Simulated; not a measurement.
# Te2Pt (1T monolayer): band gap by G0W0 on PBEsol, part 2 of 2

Wanted: the fundamental gap of Te2Pt (1T monolayer) with a many-body correction, and what it costs.

PBEsol, then G0W0 on it, plane waves, PAW. Known limits of the many-body steps: not at the basis limit; coarse mesh for a sheet; no spin polarisation; d states lean on the start; no spin-orbit coupling.

So far. Step 3 (Bands along the symmetry lines): The gap is indirect, with the least direct gap 0.55 eV higher.

### 4. The quasiparticle correction

Now the one-shot GW correction: screening in the RPA, then the self-energy of the levels asked for. This step takes PAW set soft_1 files.

This step: G0W0 on PBEsol, plane waves, PAW; PAW set soft_1.

Contents of input.yaml:

```yaml
crystal:
  lattice:
    - [3.9298298494, 0.0, 0.0]
    - [-1.9649149247, 3.4033324822, 0.0]
    - [0.0, 0.0, 28.8]
  atoms:
    - { symbol: Pt, position: [0.0, 0.0, 0.5] }
    - { symbol: Te, position: [0.3333333333, 0.6666666667, 0.5483629656] }
    - { symbol: Te, position: [0.6666666667, 0.3333333333, 0.4516370344] }
  periodic: [true, true, false]
kpoints:
  mp_grid: { grid: [6, 6, 1] }
hamiltonian:
  xc: pbesol
  pseudopotentials: { kind: paw, paw: { folder: soft_1 }, xc_functional: pbe }
scf:
  occupations: { method: fixed }
  convergence: { dr2_threshold: 1.0e-10 }
gw:
  n_empty_bands: 458
  ecut_chi: 65.0
  qp_bands: [v2, c2]
  qp_kpoints: band_edges
  screening: { model: contour_deformation }
```

On the command line:

```
> dft run input.yaml --threads 4 --pin off --max-ram 17510MiB --backend cpu --events-out ev --progress --plain --runs-dir out
```

Numbers of over 12 decimals in the logs are rounded to 6 here.

Output:

```text
[...]
Crystal: 3 atoms, lattice volume = 385.186 Å³
Basis set: ecut = 420 eV, 7609 PW (Γ)
Bands: 30, of which v1, the nominal top of the filled ones, is band 25 counted from 1 (24 counted from 0)
Symmetry: 12 space group operations
[...]
k-points: 7 of 36
[...]
SCF iter   1: F=—  HF=-26190.065779 eV  |F-HF|=—  |Δ(HF+E_count)|=         —  Δρ=2.66e-2  dr2=2.52e0  ethr=3.10e-3  ⟨swp⟩=6.9  Hψ=1012  notcnv=0  defer=19
[...]
SCF iter  10: F=-26189.513333 eV  HF=-26189.513333 eV  |F-HF|=1.06e-10  |Δ(HF+E_count)|=  9.79e-10  Δρ=1.10e-7  dr2=3.50e-11  ethr=1.00e-12  ⟨swp⟩=21.7  Hψ=1499  notcnv=0
SCF 1 converged in 10 iterations: F = -26189.513333 eV  dr2 = 3.50e-11
[...]
G₀W₀ screening: q 1/7
[... further progress lines ...]
SCF converged after 10 iterations
Free energy (F): -26189.513333 eV
[...]
Internal energy: -26189.513333 eV  (E = F + TS)
E sigma→0 (E₀):  -26189.513333 eV
Fermi energy:    -4.685559 eV
[...]
--- Band table (eV; the first three rows and the last of 7) ---
  k-point 0: bands = [... 21 lower, -6.8088, -5.5427, -4.6856, -4.6856, -2.2400, -2.2400, -0.8389 (-0.8399°), -0.7196, ... 1 higher]
  k-point 1: bands = [... 21 lower, -7.3014, -5.5246, -5.1350, -4.9986, -3.7462, -2.5883, -0.2394, -0.1245, ... 1 higher]
  k-point 2: bands = [... 21 lower, -7.7488, -6.8126, -6.0338, -5.8301, -3.5047, -2.6527, -1.3511, 0.5205, ... 1 higher]
  k-point 6: bands = [... 21 lower, -8.0419, -7.4835, -6.4958, -6.4958, -3.7171, -3.7171, -0.3515, 1.8438, ... 1 higher]
  ° read free of the cell's end (the report's vacuum.weakly_bound_levels)
--- G₀W₀: contour deformation, 7 samples at zero and on the imaginary axis and 1 off it, 36 q-points, 458 empty bands' worth ---
  eigenvalues of the whole cell's RPA ε∞ on this k-mesh (on a slab, of 1 + 4πα/V) = 1.1834, 6.7107, 6.7107; static W/v taken at q = 0 is 0.361156
  gw.qp_kpoints: band_edges: 6 of 7 stored k-points solved, in 1 pass; an edge of the gap read off the rows below is read off those points alone
    valence top: of the k-points left out ik 3 came nearest to being solved in a further pass, in band 25 (counted from 1, as in the quasiparticle table): it holds the edge there only if its correction is more favourable than any solved in that band by at least 1.871 eV; those differ by 0.090 eV
    conduction bottom: of the k-points left out ik 3 came nearest to being solved in a further pass, in band 26 (counted from 1, as in the quasiparticle table): it holds the edge there only if its correction is more favourable than any solved in that band by at least 0.748 eV; those differ by 0.080 eV
    ik  band        ε_KS         Σx   Σc(E_QP)       V_xc       Z   E_QP_lin       E_QP  E_QP is
     0    24     -4.6856   -16.2269     0.7089   -15.4257  0.7034    -4.7782    -4.7778  root
     0    25     -4.6856   -16.2269     0.7089   -15.4257  0.7034    -4.7782    -4.7778  root
     0    26     -2.2400   -15.8971    -2.9935   -19.4128  0.6652    -1.7075    -1.7178  root
     0    27     -2.2400   -15.8971    -2.9935   -19.4128  0.6652    -1.7075    -1.7178  root
     1    24     -5.1350   -14.6184     0.9629   -13.4312  0.6930    -5.3623    -5.3593  root
     1    25     -4.9986   -17.7929     1.1886   -16.4974  0.7014    -5.1060    -5.1054  root
     1    26     -3.7462   -14.9323    -2.4925   -17.9099  0.7050    -3.2459    -3.2611  root
     1    27     -2.5883   -14.8384    -3.0856   -18.4271  0.6670    -2.0735    -2.0852  root
     2    24     -6.0338   -18.8861     1.8710   -16.8695  0.6891    -6.1811    -6.1794  root
     2    25     -5.8301   -17.5649     1.6296   -15.7537  0.6741    -6.0145    -6.0116  root
     2    26     -3.5047   -14.6786    -2.6098   -17.7420  0.6961    -3.0366    -3.0510  root
     2    27     -2.6527   -14.7717    -3.1666   -18.4325  0.6602    -2.1475    -2.1586  root
     4    24     -6.1715   -20.2480     2.0713   -18.0510  0.6836    -6.2986    -6.2972  root
     4    25     -5.1380   -16.8513     1.2733   -15.3960  0.6947    -5.3219    -5.3200  root
     4    26     -3.7725   -13.5968    -2.7069   -16.7488  0.7014    -3.3145    -3.3274  root
     4    27     -3.3509   -14.5842    -2.8194   -17.8905  0.6934    -2.8440    -2.8640  root
     5    24     -6.7076   -19.8480     2.5239   -17.1466  0.6593    -6.8879    -6.8850  root
     5    25     -5.9938   -19.7639     2.1349   -17.4638  0.6781    -6.1593    -6.1590  root
     5    26     -3.7543   -14.0710    -2.6546   -17.1678  0.6988    -3.2992    -3.3120  root
     5    27     -3.0662   -14.6814    -3.1457   -18.3161  0.6726    -2.5591    -2.5771  root
     6    24     -6.4958   -23.5545     3.1209   -20.2973  0.6632    -6.6332    -6.6321  root
     6    25     -6.4958   -23.5545     3.1209   -20.2973  0.6632    -6.6332    -6.6321  root
     6    26     -3.7171   -14.0040    -2.8165   -17.2751  0.6956    -3.2484    -3.2625  root
     6    27     -3.7171   -14.0040    -2.8165   -17.2751  0.6956    -3.2484    -3.2625  root
```

Elapsed: 2.7 min, on 4 threads of Arm Neoverse V1, shared host; peak memory 3.1 GiB; 11 min of CPU time.

Numbers from this step:

```yaml
bands_summed: 483
plane_waves_in_the_screening_matrix: 475
q_points_in_the_mesh: 36
g0w0_gap_on_the_mesh: 1.450 eV
k_of_the_valence_top: 0, 0, 0
k_of_the_conduction_bottom: 0.1667, 0.1667, 0
starting_gap_on_the_mesh: 0.9130 eV
z_at_the_valence_top: 0.7034
z_at_the_conduction_bottom: 0.7014
least_direct_g0w0_gap_on_the_computed_points: 1.844 eV
```

The gap on the mesh goes from 0.91 eV to 1.45 eV, a correction of +0.54 eV. Between the two edge states, bare exchange in place of the xc potential would open the gap by 3.95 eV, and correlation takes back 3.42 eV. The start differs from the 0.61 eV found before because this mesh misses an edge.

Limits: finite bands, cutoff and mesh; coarse mesh for a sheet; no spin polarisation; d states lean on the start; no spin-orbit coupling. v1 is the top filled band, c1 the lowest empty one. Levels before and after the correction, in eV, zero at the valence-band top of each column:

|  | conduction bottom | valence top |
| --- | --- | --- |
| Kohn-Sham | 0.91 | 0.00 |
| G0W0 | 1.45 | 0.00 |

|  | level | occupation | energy (eV) |
| --- | --- | --- | --- |
| Kohn-Sham | Γ v2-v1 | 2 | 0.000 |
| Kohn-Sham | Γ c1-c2 | 0 | 2.446 |
| Kohn-Sham | (0.167 0.167 0) v2 | 2 | -1.486 |
| Kohn-Sham | (0.167 0.167 0) v1 | 2 | -0.452 |
| Kohn-Sham | (0.167 0.167 0) c1 | 0 | 0.913 |
| Kohn-Sham | (0.167 0.167 0) c2 | 0 | 1.335 |
| G0W0 | Γ v2-v1 | 2 | 0.000 |
| G0W0 | Γ c1-c2 | 0 | 3.060 |
| G0W0 | (0.167 0.167 0) v2 | 2 | -1.519 |
| G0W0 | (0.167 0.167 0) v1 | 2 | -0.542 |
| G0W0 | (0.167 0.167 0) c1 | 0 | 1.450 |
| G0W0 | (0.167 0.167 0) c2 | 0 | 1.914 |

The parts of the quasiparticle energy at the two band edges (eV; QP = start + Σx + Σc − Vxc):

| run | edge | start | Σx | Σc | Vxc | Z | QP |
| --- | --- | --- | --- | --- | --- | --- | --- |
| G0W0 | valence top | -4.69 | -16.23 | 0.71 | -15.43 | 0.70 | -4.78 |
| G0W0 | conduction bottom | -3.77 | -13.60 | -2.71 | -16.75 | 0.70 | -3.33 |

### 5. Spin-orbit coupling

Spin-orbit coupling can split or shift the edges; a non-collinear run measures by how much.

This step: DFT, PBEsol with spin-orbit coupling, plane waves, PAW; PAW set soft_1.

Contents of input.yaml:

```yaml
crystal:
  lattice:
    - [3.9298298494, 0.0, 0.0]
    - [-1.9649149247, 3.4033324822, 0.0]
    - [0.0, 0.0, 28.8]
  atoms:
    - { symbol: Pt, position: [0.0, 0.0, 0.5] }
    - { symbol: Te, position: [0.3333333333, 0.6666666667, 0.5483629656] }
    - { symbol: Te, position: [0.6666666667, 0.3333333333, 0.4516370344] }
  periodic: [true, true, false]
kpoints:
  mp_grid: { grid: [6, 6, 1] }
  band_path:
    path:
      - [0.0, 0.0, 0.0]
      - [0.5, 0.0, 0.0]
      - [0.3333333333, 0.3333333333, 0.0]
      - [0.2333333333, 0.2333333333, 0.0]
      - [0.2, 0.0, 0.0]
    npoints: 1
hamiltonian:
  xc: pbesol
  pseudopotentials: { kind: paw_fr, paw: { folder: soft_1 }, xc_functional: pbe }
scf:
  occupations: { method: fermi_dirac, width: 0.02 }
  n_extra_bands: 10
magnetization:
  noncollinear: true
  spin_orbit: true
output:
  eigenvalues: true
  forces: true
  stress: true
  write_density: true
  write_potential: true
  elf: true
  volumetric_format: npy
```

Output:

```text
[...]
non-collinear run that drives no moment, with spin-orbit: no starting moment large enough to seed its density (crystal.atoms[].spin), no starting occupations that ask for one, no magnetisation constraint and no magnetic field, so the semilocal B_xc is pinned to zero
Crystal: 3 atoms, lattice volume = 385.186 Å³
Basis set: ecut = 420 eV, 7609 PW (Γ), exchange–correlation on 54×54×400 points (8 copies of the dense FFT grid, shifted against one another)
Bands: 60, of which v1, the nominal top of the filled ones, is band 50 counted from 1 (49 counted from 0)
Symmetry: 12 space group operations + 12 with time reversal
[...]
k-points: 7 of 36
Projection manifold: j_resolved (fully-relativistic pseudo-atomic orbitals)
[...]
SCF iter   1: F=—  HF=-26229.396152 eV  |F-HF|=—  |Δ(HF+E_count)|=         —  Δρ=2.81e-2  dr2=2.98e0  dr2_m=0.00e0 (ungated)  ethr=3.10e-3  |M|=0.00e0 ∫|m|=0.00e0 μB  |m|>n=0.0e0 m-floor=0.0e0 τ_xc=0.0e0  β_m=0.30  ⟨swp⟩=17.3  Hψ=1500  notcnv=0
[...]
spin=Noncollinear: Resta preconditioning applied to the charge; magnetization (m_x, m_y, m_z) channels mix plain (no charge-response kernel on spin).
SCF iter   2: F=—  HF=-26228.872115 eV  |F-HF|=—  |Δ(HF+E_count)|=   5.24e-1  Δρ=1.08e-2  dr2=4.44e-1  dr2_m=0.00e0 (ungated)  ethr=3.10e-3  |M|=0.00e0 ∫|m|=0.00e0 μB  |m|>n=0.0e0 m-floor=0.0e0 τ_xc=0.0e0  β_m=0.31  ⟨swp⟩=3.6  Hψ=419  notcnv=0  defer=30
[...]
SCF iter   8: F=-26228.759385 eV  HF=-26228.759385 eV  |F-HF|=2.47e-8  |Δ(HF+E_count)|=   5.71e-7  Δρ=3.51e-6  dr2=2.37e-8  dr2_m=0.00e0 (ungated)  ethr=2.00e-10  |M|=0.00e0 ∫|m|=0.00e0 μB  |m|>n=0.0e0 m-floor=0.0e0 τ_xc=0.0e0  ⟨swp⟩=32.9  Hψ=2444  notcnv=0
SCF 1 converged in 8 iterations: F = -26228.759385 eV  dr2 = 2.37e-8
[...]
SCF converged after 8 iterations
Magnetization: |M| = 0.0000 μB,  M = (+0.0000, +0.0000, +0.0000) μB
Absolute magnetization: 0.0000 μB (∫|m|)
  site 0: m = (+0.0000, +0.0000, +0.0000) μB, |m| = 0.0000 μB  (R = 1.10 Å)
  site 1: m = (+0.0000, +0.0000, +0.0000) μB, |m| = 0.0000 μB  (R = 1.10 Å)
  site 2: m = (+0.0000, +0.0000, +0.0000) μB, |m| = 0.0000 μB  (R = 1.10 Å)
Free energy (F): -26228.759385 eV
[...]
Internal energy: -26228.759384 eV  (E = F + TS)
E sigma→0 (E₀):  -26228.759385 eV
Entropy (-TS):   -0.000000 eV (-0.000 meV/atom)
Fermi energy:    -4.050247 eV
[...]
--- Forces (eV/Å), atoms counted from 1 ---
  atom   1  Pt     0.00000000     0.00000000     0.00000000
  atom   2  Te    -0.00000000    -0.00000000     0.05897392
  atom   3  Te     0.00000000     0.00000000    -0.05897392
  max |Σ_I F_I| component: 5.78e-28 eV/Å
--- 2D stress c σ (N/m, compression-positive) ---
        1.160530      -0.000000       0.000000
       -0.000000       1.160530       0.000000
        0.000000       0.000000       0.000000
  P = ½ c Tr σ = 1.1605 N/m
--- Band table (eV; the first three rows and the last of 7) ---
  k-point 0: bands = [... 46 lower, -4.8547, -4.8547, -4.2737, -4.2737, -2.3842, -2.3842, -2.1035, -2.1035, ... 6 higher]
  k-point 1: bands = [... 46 lower, -5.1426, -5.1426, -4.7623, -4.7623, -3.7279, -3.7279, -2.5930, -2.5930, ... 6 higher]
  k-point 2: bands = [... 46 lower, -6.2714, -6.2714, -5.5807, -5.5807, -3.5041, -3.5041, -2.6447, -2.6447, ... 6 higher]
  k-point 6: bands = [... 46 lower, -6.4665, -6.4665, -6.3901, -6.3901, -3.7458, -3.7458, -3.6768, -3.6768, ... 6 higher]
  ° read free of the cell's end (the report's vacuum.weakly_bound_levels)
```

Wall time 18 s (4 threads); peak memory 1.5 GiB.

Numbers from this step:

```yaml
gap: 0.2093 eV
valence_top_at: Γ
conduction_bottom_at: k = (0.233, 0.233, 0.000)
least_direct_gap: 0.9045 eV
cell_height: 28.80 Å
thickness_between_outer_atoms: 2.786 Å
ionisation_potential_top_face: 4.274 eV
electron_affinity_top_face: 4.064 eV
```

The gap stands −0.40 eV against PBEsol.

With spin-orbit coupling the PBEsol gap goes from 0.612 eV to 0.209 eV, a change of −0.403 eV, read at the same corners and edge points and on the mesh. Added to the G0W0 gap, 1.450 eV, it gives 1.048 eV.

### 6. Results

* PBEsol gap: 0.61 eV, indirect
* G0W0 gap on the mesh: 1.45 eV, from k = Γ to k = (0.167, 0.167, 0.000)
* with the spin-orbit change: 1.05 eV
* GW settings: 6×6×1 mesh, 458 empty bands, screening to 65 eV, PAW set soft_1 files
* known limits: not at the basis limit; coarse mesh for a sheet; no spin polarisation; d states lean on the start

In words: The starting gap on the GW mesh lies 0.30 eV above that of the first step, which used other files or more points, so the gap over the zone is lower by roughly that much. The correction moves the gap on the mesh from 0.91 eV to 1.45 eV (+0.54 eV): the valence edge shifts by −0.09 eV and the conduction edge by +0.45 eV on the run's own scale; in a sheet such absolute shifts are far from their band limit. Z is 0.70 and 0.70 at the edges, as usual for well-defined quasiparticles. The GW step took 2.7 min, about 42 times the 3.9 s of the PBEsol step. The run is at finite bands, cutoff and mesh; with a second rung (213 bands and 36 eV gave 1.33 eV, 483 bands and 65 eV 1.45 eV), a line in one over the bands estimates the limit at 1.55 eV on this mesh. The mesh in the plane is coarse for a sheet; gap and any exciton binding can still move on denser ones. The runs have no spin polarisation. For a closed low-spin shell that is the natural state; where a d or f shell is open it is a constraint, and the gap is then not the crystal's own. With d states at the gap, one-shot GW leans hard on its start.

[Paths, hosts, dates, memory and timing lines, banners, echoed tables and standing remarks are left out of the program output.]

[Logs are printed without paths, hosts, clocks, repeated set-up lines and the standing remarks that a program may print on its own settings, such as how far it seeks lower states.]

[Runs of the session that timed out or met a known fault of the program may be left out.]

[Cells called generated may have been cut or substituted from an entry of the Crystallography Open Database or the Materials Project.]

[Hosts, paths, dates, database ids (printed as entryN), source tags and the programs' standing remarks are cut or masked in the printed files.]
